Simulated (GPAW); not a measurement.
Records of electronic-structure calculations.

```xyz
7
Lattice="3.874 0.000 0.000 -1.937 3.355 0.000 0.000 0.000 26.202" Properties=species:S:1:pos:R:3 subject="Screening of a field by HfGe2As4 monolayer" method="GPAW, PAW setups; slab in vacuum (and 2 further levels or steps)" program="GPAW 26.7.0" settings_of_one_run="mode pw, cutoff 400 eV, PBE, k mesh (9, 9), fermi-dirac smearing, smearing width 0.05 eV, nbands 200, dipole on, probe 5.8 Å, vac 8 Å" cost="9 runs, 34 min in all on 1 thread of Intel Xeon 6975P-C (Granite Rapids), shared host (the runs of this entry)" notes="The layer’s cell and atoms come from the relaxation; spin-orbit coupling and temperature are left out." work_function_both_faces="5.00 eV" dipole_along_the_normal="0.0011 e Å, near the numerical noise" induced_dipole_per_field="0.889 e Å per V/Å" out_of_plane_polarisability_per_area_alpha_eps_0_a="12.4 Å"
As    0.000    0.000    8.000
Ge    0.000    2.236    9.121
As    0.000    2.236   11.577
Hf    0.000    0.000   13.101
As    0.000    2.236   14.625
Ge    0.000    2.236   17.081
As    0.000    0.000   18.202
```

[Logs are printed without paths, hosts, clocks, repeated set-up lines and the standing remarks that a program may print on its own settings, such as how far it seeks lower states.]

[Hosts, paths, dates, database ids (printed as entryN), source tags and the programs' standing remarks are cut or masked in the printed files.]
